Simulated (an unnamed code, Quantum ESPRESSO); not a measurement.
# honeycomb GaAs, 1 layer in a field-effect set-up, part 3 of 7

Aim: where the induced charge goes and how the bands change when honeycomb GaAs, 1 layer is doped by a gate.

Quantum ESPRESSO 7.5; plane-wave DFT, PBE, GBRV ultrasoft pseudopotentials; geometry by the unnamed code with PAW datasets.

So far. Step 3 (Self-consistent run: neutral sheet, no gate): The run needed 20 iterations to bring the estimated error under 1e-07 Ry.

### 6. Band structure: neutral sheet, no gate

A bands run reads the converged density and follows the path given under K_POINTS.

File g0.bands.in:

```
&control
  prefix = 'g0.bands'
  outdir = './out'
  pseudo_dir = './pseudo'
  calculation = 'bands'
  tefield = .true.
  dipfield = .true.
/
&system
  ibrav = 0
  nat = 2
  ntyp = 2
  ecutwfc = 40
  ecutrho = 200
  occupations = 'smearing'
  smearing = 'fd'
  degauss = 0.004
  edir = 3
  emaxpos = 0.244864
  eopreg = 0.01
  eamp = 0.0
  nbnd = 18
/
&electrons
  conv_thr = 1e-07
  mixing_beta = 0.4
  electron_maxstep = 120
  mixing_mode = 'local-TF'
/
ATOMIC_SPECIES
  As  74.9216  as_pbe_v1.uspp.F.UPF
  Ga  69.7230  ga_pbe_v1.4.uspp.F.UPF
CELL_PARAMETERS angstrom
  4.04681000351849 -0.00000000000000 -0.00000000000000
  -2.02340500175925 3.50464026733601 0.00000000000000
  -0.00000000000000 -0.00000000000000 22.58000000000000
ATOMIC_POSITIONS crystal
  As  0.666666666667 0.333333333333 0.487168838850
  Ga  0.333333333333 0.666666666667 0.512831161150
K_POINTS crystal_b
4
  0.0000000000 0.0000000000 0.0000000000 14
  0.5000000000 0.0000000000 0.0000000000 14
  0.3333333333 0.3333333333 0.0000000000 14
  0.0000000000 0.0000000000 0.0000000000 1
```

Run with:

```bash
$ cp -r out/g0.save out/g0.bands.save
$ cp out/g0.xml out/g0.bands.xml
$ OMP_NUM_THREADS=1 mpirun -n 4 pw.x -nk 4 -in g0.bands.in > g0.bands.out
```

The log of the run:

```text
[banner, memory and clock lines left out]
Program PWSCF v.7.5 starts

          URL

     Presently no symmetry can be used with electric field

     Atomic positions and unit cell read from directory:
     ./out/g0.bands.save/

     G-vector sticks info

     bravais-lattice index     =            0
     lattice parameter (alat)  =       7.6474  a.u.
     unit-cell volume          =    2161.1096 (a.u.)^3
     number of atoms/cell      =            2
     number of atomic types    =            2
     number of electrons       =        24.00
     number of Kohn-Sham states=           18
     kinetic-energy cutoff     =      40.0000  Ry
     charge density cutoff     =     200.0000  Ry
     Exchange-correlation=  SLA  PW   PBX  PBC
                           (   1   4   3   4   0   0   0)

     celldm(1)=   7.647363  celldm(2)=   0.000000  celldm(3)=   0.000000
     celldm(4)=   0.000000  celldm(5)=   0.000000  celldm(6)=   0.000000

     crystal axes: (cart. coord. in units of alat)
               a(1) = (   1.000000  -0.000000  -0.000000 )
               a(2) = (  -0.500000   0.866025   0.000000 )
               a(3) = (  -0.000000  -0.000000   5.579704 )

     reciprocal axes: (cart. coord. in units 2 pi/alat)
               b(1) = (  1.000000  0.577350  0.000000 )
               b(2) = (  0.000000  1.154701  0.000000 )
               b(3) = (  0.000000  0.000000  0.179221 )

     PseudoPot. # 1 for As read from file:
     ./pseudo/as_pbe_v1.uspp.F.UPF
     Pseudo is Ultrasoft + core correction, Zval =  5.0
     Generated by new atomic code, or converted to UPF format
     Using radial grid of  875 points,  6 beta functions with:
                l(1) =   0
                l(2) =   0
                l(3) =   1
                l(4) =   1
                l(5) =   2
                l(6) =   2
     Q(r) pseudized with  8 coefficients,  rinner =    1.300   1.300   1.300
                                                       1.300   1.300

     PseudoPot. # 2 for Ga read from file:
     ./pseudo/ga_pbe_v1.4.uspp.F.UPF
     Pseudo is Ultrasoft + core correction, Zval = 19.0
     Generated by new atomic code, or converted to UPF format
     Using radial grid of  871 points,  6 beta functions with:
                l(1) =   0
                l(2) =   0
                l(3) =   1
                l(4) =   1
                l(5) =   2
                l(6) =   2
     Q(r) pseudized with  8 coefficients,  rinner =    1.250   1.250   1.250
                                                       1.250   1.250

     atomic species   valence    mass     pseudopotential
     As                5.00    74.92160     As( 1.00)
     Ga               19.00    69.72300     Ga( 1.00)

     No symmetry found

   Cartesian axes

     site n.     atom                  positions (alat units)
         1        As     tau(   1) = (   0.5000000   0.2886751   2.7182577  )
         2        Ga     tau(   2) = (  -0.0000000   0.5773503   2.8614458  )

     number of k points=    43  Fermi-Dirac smearing, width (Ry)=  0.0040
                       cart. coord. in units 2pi/alat
        k(    1) = (   0.0000000   0.0000000   0.0000000), wk =   0.0465116
        k(    2) = (   0.0357143   0.0206197   0.0000000), wk =   0.0465116
        k(    3) = (   0.0714286   0.0412393   0.0000000), wk =   0.0465116
        k(    4) = (   0.1071429   0.0618590   0.0000000), wk =   0.0465116
        k(    5) = (   0.1428571   0.0824786   0.0000000), wk =   0.0465116
        k(    6) = (   0.1785714   0.1030983   0.0000000), wk =   0.0465116
        k(    7) = (   0.2142857   0.1237179   0.0000000), wk =   0.0465116
        k(    8) = (   0.2500000   0.1443376   0.0000000), wk =   0.0465116
        k(    9) = (   0.2857143   0.1649572   0.0000000), wk =   0.0465116
        k(   10) = (   0.3214286   0.1855769   0.0000000), wk =   0.0465116
        k(   11) = (   0.3571429   0.2061965   0.0000000), wk =   0.0465116
        k(   12) = (   0.3928571   0.2268162   0.0000000), wk =   0.0465116
        k(   13) = (   0.4285714   0.2474358   0.0000000), wk =   0.0465116
        k(   14) = (   0.4642857   0.2680555   0.0000000), wk =   0.0465116
        k(   15) = (   0.5000000   0.2886751   0.0000000), wk =   0.0465116
        k(   16) = (   0.4880952   0.3092948   0.0000000), wk =   0.0465116
        k(   17) = (   0.4761905   0.3299144   0.0000000), wk =   0.0465116
        k(   18) = (   0.4642857   0.3505341   0.0000000), wk =   0.0465116
        k(   19) = (   0.4523810   0.3711537   0.0000000), wk =   0.0465116
        k(   20) = (   0.4404762   0.3917734   0.0000000), wk =   0.0465116
        k(   21) = (   0.4285714   0.4123930   0.0000000), wk =   0.0465116
        k(   22) = (   0.4166667   0.4330127   0.0000000), wk =   0.0465116
        k(   23) = (   0.4047619   0.4536324   0.0000000), wk =   0.0465116
        k(   24) = (   0.3928571   0.4742520   0.0000000), wk =   0.0465116
        k(   25) = (   0.3809524   0.4948717   0.0000000), wk =   0.0465116
        k(   26) = (   0.3690476   0.5154913   0.0000000), wk =   0.0465116
        k(   27) = (   0.3571429   0.5361110   0.0000000), wk =   0.0465116
        k(   28) = (   0.3452381   0.5567306   0.0000000), wk =   0.0465116
        k(   29) = (   0.3333333   0.5773503   0.0000000), wk =   0.0465116
        k(   30) = (   0.3095238   0.5361110   0.0000000), wk =   0.0465116
        k(   31) = (   0.2857143   0.4948717   0.0000000), wk =   0.0465116
        k(   32) = (   0.2619048   0.4536324   0.0000000), wk =   0.0465116
        k(   33) = (   0.2380952   0.4123930   0.0000000), wk =   0.0465116
        k(   34) = (   0.2142857   0.3711537   0.0000000), wk =   0.0465116
        k(   35) = (   0.1904762   0.3299144   0.0000000), wk =   0.0465116
        k(   36) = (   0.1666667   0.2886751   0.0000000), wk =   0.0465116
        k(   37) = (   0.1428571   0.2474358   0.0000000), wk =   0.0465116
        k(   38) = (   0.1190476   0.2061965   0.0000000), wk =   0.0465116
        k(   39) = (   0.0952381   0.1649572   0.0000000), wk =   0.0465116
        k(   40) = (   0.0714286   0.1237179   0.0000000), wk =   0.0465116
        k(   41) = (   0.0476190   0.0824786   0.0000000), wk =   0.0465116
        k(   42) = (   0.0238095   0.0412393   0.0000000), wk =   0.0465116
        k(   43) = (   0.0000000   0.0000000   0.0000000), wk =   0.0465116

     Dense  grid:   103165 G-vectors     FFT dimensions: (  36,  36, 200)

     Smooth grid:    74043 G-vectors     FFT dimensions: (  32,  32, 180)

     The potential is recalculated from file :
     ./out/g0.bands.save/charge-density

     negative rho (up, down):  5.452E-04 0.000E+00

     Adding external electric field

[...]
2.5269   3.3733

          k = 0.3214 0.1856 0.0000 (  9211 PWs)   bands (ev):

   -97.3081 -97.2030 -97.2030 -17.7046 -17.6367 -17.6206 -17.5838 -17.5610
   -13.5438  -8.0608  -4.5307  -4.4255  -1.0220  -0.0620   2.0811   2.7330
     2.7902   3.6360

          k = 0.3571 0.2062 0.0000 (  9208 PWs)   bands (ev):

   -97.3081 -97.2030 -97.2030 -17.7057 -17.6363 -17.6199 -17.5846 -17.5583
   -13.3849  -8.4316  -4.6387  -4.2577  -1.1623  -0.2335   2.2447   3.0166
     3.0830   3.8920

          k = 0.3929 0.2268 0.0000 (  9234 PWs)   bands (ev):

   -97.3081 -97.2031 -97.2030 -17.7068 -17.6357 -17.6194 -17.5852 -17.5561
   -13.2369  -8.7477  -4.7251  -4.0924  -1.3035  -0.3952   2.4551   3.3297
     3.4038   4.1119

          k = 0.4286 0.2474 0.0000 (  9226 PWs)   bands (ev):

   -97.3081 -97.2031 -97.2030 -17.7078 -17.6352 -17.6190 -17.5857 -17.5543
   -13.1135  -8.9927  -4.7881  -3.9475  -1.4316  -0.5228   2.6947   3.6576
     3.7508   4.1788

          k = 0.4643 0.2681 0.0000 (  9240 PWs)   bands (ev):

   -97.3081 -97.2031 -97.2031 -17.7085 -17.6348 -17.6188 -17.5859 -17.5532
   -13.0305  -9.1493  -4.8263  -3.8455  -1.5250  -0.6027   2.9247   3.8607
     4.1167   4.1967

          k = 0.5000 0.2887 0.0000 (  9234 PWs)   bands (ev):

   -97.3081 -97.2031 -97.2031 -17.7087 -17.6347 -17.6187 -17.5860 -17.5528
   -13.0010  -9.2034  -4.8391  -3.8083  -1.5597  -0.6296   3.0389   3.8133
     4.4093   4.5243

          k = 0.4881 0.3093 0.0000 (  9220 PWs)   bands (ev):

   -97.3080 -97.2031 -97.2030 -17.7086 -17.6347 -17.6188 -17.5860 -17.5529
   -12.9985  -9.2027  -4.8728  -3.7981  -1.5479  -0.5997   3.0388   3.8177
     4.3784   4.5293

          k = 0.4762 0.3299 0.0000 (  9228 PWs)   bands (ev):

   -97.3081 -97.2031 -97.2031 -17.7082 -17.6348 -17.6189 -17.5859 -17.5531
   -12.9909  -9.2008  -4.9669  -3.7712  -1.5178  -0.5081   3.0370   3.8307
     4.2638   4.5409

          k = 0.4643 0.3505 0.0000 (  9222 PWs)   bands (ev):

   -97.3081 -97.2031 -97.2030 -17.7076 -17.6349 -17.6191 -17.5857 -17.5534
   -12.9785  -9.1979  -5.1053  -3.7342  -1.4812  -0.3526   3.0297   3.8520
     4.0945   4.5551

          k = 0.4524 0.3712 0.0000 (  9214 PWs)   bands (ev):

   -97.3081 -97.2031 -97.2030 -17.7068 -17.6351 -17.6194 -17.5856 -17.5538
   -12.9616  -9.1945  -5.2708  -3.6923  -1.4485  -0.1353   3.0090   3.8777
     3.9291   4.5866

          k = 0.4405 0.3918 0.0000 (  9228 PWs)   bands (ev):

   -97.3081 -97.2031 -97.2030 -17.7059 -17.6353 -17.6197 -17.5853 -17.5543
   -12.9406  -9.1914  -5.4494  -3.6479  -1.4246   0.1360   2.9633   3.7854
     3.9227   4.6309

          k = 0.4286 0.4124 0.0000 (  9232 PWs)   bands (ev):

   -97.3081 -97.2031 -97.2031 -17.7048 -17.6355 -17.6200 -17.5851 -17.5549
   -12.9163  -9.1892  -5.6301  -3.6017  -1.4103   0.4511   2.8841   3.7021
     3.9664   4.6865

          k = 0.4167 0.4330 0.0000 (  9226 PWs)   bands (ev):

   -97.3081 -97.2031 -97.2030 -17.7038 -17.6358 -17.6204 -17.5848 -17.5555
   -12.8894  -9.1887  -5.8042  -3.5544  -1.4049   0.7990   2.7767   3.6716
     4.0163   4.7612

          k = 0.4048 0.4536 0.0000 (  9228 PWs)   bands (ev):

   -97.3081 -97.2031 -97.2031 -17.7028 -17.6360 -17.6207 -17.5845 -17.5561
   -12.8609  -9.1908  -5.9651  -3.5064  -1.4076   1.1689   2.6587   3.6817
     4.0698   4.8265

          k = 0.3929 0.4743 0.0000 (  9232 PWs)   bands (ev):

   -97.3081 -97.2031 -97.2031 -17.7018 -17.6362 -17.6209 -17.5842 -17.5567
   -12.8321  -9.1959  -6.1076  -3.4588  -1.4171   1.5471   2.5512   3.7172
     4.1232   4.8855

          k = 0.3810 0.4949 0.0000 (  9214 PWs)   bands (ev):

   -97.3080 -97.2031 -97.2030 -17.7010 -17.6363 -17.6211 -17.5840 -17.5571
   -12.8044  -9.2039  -6.2274  -3.4133  -1.4321   1.9033   2.4857   3.7641
     4.1728   4.8814

          k = 0.3690 0.5155 0.0000 (  9206 PWs)   bands (ev):

   -97.3080 -97.2030 -97.2030 -17.7003 -17.6364 -17.6213 -17.5838 -17.5575
   -12.7796  -9.2143  -6.3219  -3.3722  -1.4503   2.1295   2.5622   3.8054
     4.2188   4.8077

          k = 0.3571 0.5361 0.0000 (  9210 PWs)   bands (ev):

   -97.3081 -97.2031 -97.2030 -17.6999 -17.6365 -17.6214 -17.5837 -17.5578
   -12.7594  -9.2253  -6.3893  -3.3384  -1.4688   2.1604   2.8216   3.8229
     4.2783   4.7424

          k = 0.3452 0.5567 0.0000 (  9218 PWs)   bands (ev):

   -97.3081 -97.2031 -97.2030 -17.6996 -17.6365 -17.6215 -17.5836 -17.5579
   -12.7458  -9.2343  -6.4291  -3.3154  -1.4833   2.1453   3.0592   3.8246
     4.3770   4.6823

          k = 0.3333 0.5774 0.0000 (  9240 PWs)   bands (ev):

   -97.3081 -97.2031 -97.2031 -17.6996 -17.6365 -17.6216 -17.5836 -17.5580
   -12.7409  -9.2382  -6.4422  -3.3070  -1.4892   2.1376   3.1452   3.8366
     4.4639   4.6281

          k = 0.3095 0.5361 0.0000 (  9208 PWs)   bands (ev):

   -97.3081 -97.2030 -97.2030 -17.6998 -17.6366 -17.6215 -17.5836 -17.5579
   -12.7637  -9.2153  -6.3938  -3.3457  -1.4574   2.1680   2.9562   3.6284
     4.3212   4.5794

          k = 0.2857 0.4949 0.0000 (  9224 PWs)   bands (ev):

   -97.3080 -97.2031 -97.2031 -17.7004 -17.6367 -17.6212 -17.5838 -17.5577
   -12.8366  -9.1297  -6.2606  -3.4641  -1.3516   2.2095   2.6778   3.2300
     3.9423   4.4543

          k = 0.2619 0.4536 0.0000 (  9226 PWs)   bands (ev):

   -97.3081 -97.2031 -97.2031 -17.7010 -17.6371 -17.6209 -17.5839 -17.5578
   -12.9586  -8.9655  -6.0603  -3.6464  -1.1773   2.0684   2.5226   2.9411
     3.5498   3.9943

          k = 0.2381 0.4124 0.0000 (  9246 PWs)   bands (ev):

   -97.3081 -97.2031 -97.2031 -17.7014 -17.6376 -17.6207 -17.5839 -17.5586
   -13.1191  -8.7202  -5.8089  -3.8654  -0.9578   1.7740   2.2619   2.9921
     3.1874   3.5715

          k = 0.2143 0.3712 0.0000 (  9234 PWs)   bands (ev):

   -97.3081 -97.2031 -97.2030 -17.7017 -17.6380 -17.6207 -17.5836 -17.5600
   -13.3033  -8.4006  -5.5202  -4.0964  -0.7231   1.4680   1.9466   2.8553
     3.0833   3.1984

          k = 0.1905 0.3299 0.0000 (  9240 PWs)   bands (ev):

   -97.3081 -97.2031 -97.2030 -17.7018 -17.6382 -17.6210 -17.5830 -17.5620
   -13.4964  -8.0177  -5.2071  -4.3204  -0.5098   1.1843   1.6708   2.5786
     2.8411   2.9042

          k = 0.1667 0.2887 0.0000 (  9234 PWs)   bands (ev):

   -97.3081 -97.2031 -97.2030 -17.7020 -17.6380 -17.6217 -17.5823 -17.5646
   -13.6862  -7.5846  -4.8824  -4.5221  -0.3643   0.9344   1.4617   2.3372
     2.5546   2.6705

          k = 0.1429 0.2474 0.0000 (  9227 PWs)   bands (ev):

   -97.3081 -97.2031 -97.2030 -17.7025 -17.6373 -17.6228 -17.5813 -17.5674
   -13.8635  -7.1180  -4.6869  -4.5587  -0.3363   0.7234   1.3374   2.1163
     2.2991   2.5270

          k = 0.1190 0.2062 0.0000 (  9241 PWs)   bands (ev):

   -97.3081 -97.2031 -97.2030 -17.7033 -17.6361 -17.6242 -17.5803 -17.5701
   -14.0216  -6.6459  -4.7870  -4.2536  -0.4499   0.5471   1.3019   1.9151
     2.0787   2.4610

          k = 0.0952 0.1650 0.0000 (  9235 PWs)   bands (ev):

   -97.3081 -97.2031 -97.2030 -17.7045 -17.6345 -17.6258 -17.5792 -17.5725
   -14.1559  -6.2240  -4.7742  -3.9805  -0.6942   0.3973   1.3392   1.7431
     1.8966   2.4211

          k = 0.0714 0.1237 0.0000 (  9251 PWs)   bands (ev):

   -97.3081 -97.2031 -97.2030 -17.7059 -17.6328 -17.6274 -17.5783 -17.5744
   -14.2630  -5.9412  -4.5691  -3.7542  -1.0506   0.2731   1.4267   1.6069
     1.7544   2.3111

          k = 0.0476 0.0825 0.0000 (  9275 PWs)   bands (ev):

   -97.3081 -97.2032 -97.2031 -17.7072 -17.6313 -17.6287 -17.5775 -17.5758
   -14.3409  -5.8208  -4.1685  -3.5859  -1.4952   0.1792   1.4970   1.5493
     1.6548   1.9747

          k = 0.0238 0.0412 0.0000 (  9293 PWs)   bands (ev):

   -97.3081 -97.2032 -97.2031 -17.7082 -17.6303 -17.6296 -17.5771 -17.5766
   -14.3882  -5.7866  -3.7045  -3.4828  -1.9593   0.1208   1.4433   1.5819
     1.6562   1.7636

          k = 0.0000 0.0000 0.0000 (  9307 PWs)   bands (ev):

   -97.3081 -97.2032 -97.2032 -17.7085 -17.6299 -17.6299 -17.5769 -17.5769
   -14.4040  -5.7806  -3.4481  -3.4481  -2.2131   0.1010   1.4236   1.5643
     1.6947   1.6947

     XML data file, pseudopotentials, collected wavefunctions

[key lines of the parts left out:]
Dipole field          0.0007 Ry au,
```

This step gave:

- valence top, on the run's zero: -3.307 eV
- conduction bottom, on the run's zero: -2.213 eV

Band numbers count within the set of bands kept for display. The electronic bands at the labelled points (eV, zero at the highest filled level of the SCF mesh; v1 is the highest filled band, c1 the lowest empty one):

| point | v3 | v2 | v1 | c1 | c2 | c3 | c4 |
| --- | --- | --- | --- | --- | --- | --- | --- |
| Γ | -2.47 | -0.14 | -0.14 | 1.09 | 3.41 | 4.73 | 4.87 |
| halfway | -3.91 | -1.41 | -0.95 | 2.52 | 3.51 | 5.20 | 5.57 |
| M | -5.90 | -1.53 | -0.50 | 1.75 | 2.68 | 6.35 | 7.12 |
| halfway | -5.88 | -2.50 | -0.25 | 1.90 | 4.11 | 6.08 | 6.98 |
| K | -5.93 | -3.13 | 0.00 | 1.82 | 5.45 | 6.45 | 7.14 |
| halfway | -4.28 | -1.57 | -1.21 | 2.94 | 4.24 | 4.77 | 5.64 |
| Γ | -2.47 | -0.14 | -0.14 | 1.09 | 3.41 | 4.73 | 4.87 |

The electronic bands as a text plot (rows in eV, shown from -5.9 to 5.0 only):

```
    4.8 |++++++++                    +           ++++++++++++++++
    4.3 |                          ++              +++
    3.9 |                         +                   +++++
    3.4 |++++++++++++++          +                         ++++++
    3.0 |              ++++    ++                  ++++++
    2.5 |     +++++++++    ++++                ++++      ++
    2.0 |    +         ++++     +++++++++++++++            ++
    1.6 |  ++              +++++                             +
    1.1 |++                                                   +++
    0.7 |
    0.2 |                               **
   -0.2 |*****                 *********  *****            ******
   -0.7 |  ** *****     *******                ****      **  *
   -1.1 |    *     *****                           ******  **
   -1.6 |     ******    ********                    *******
   -2.1 |                       **               ***
   -2.5 |*****                    ***          **          ******
   -3.0 |     ***                    **********          **
   -3.4 |        **                                     *
   -3.9 |          *                                  **
   -4.3 |           *                               **
   -4.8 |            **                            *
   -5.2 |              ***                     ****
   -5.7 |                 *********************
         Γ                   M           K                      Γ
```

Along this path the valence top lies at K and the conduction bottom at Γ.

(Continued in part 4 of 7.)

[Logs are printed without paths, hosts, clocks, repeated set-up lines and the standing remarks that a program may print on its own settings, such as how far it seeks lower states.]

[Hosts, paths, dates, database ids (printed as entryN), source tags and the programs' standing remarks are cut or masked in the printed files.]

[Maps of the electrostatic potential energy from the unnamed code leave out the sawtooth potential of an applied field or a dipole correction, so their vacuum need not be flat; planar profiles and work functions include it.]
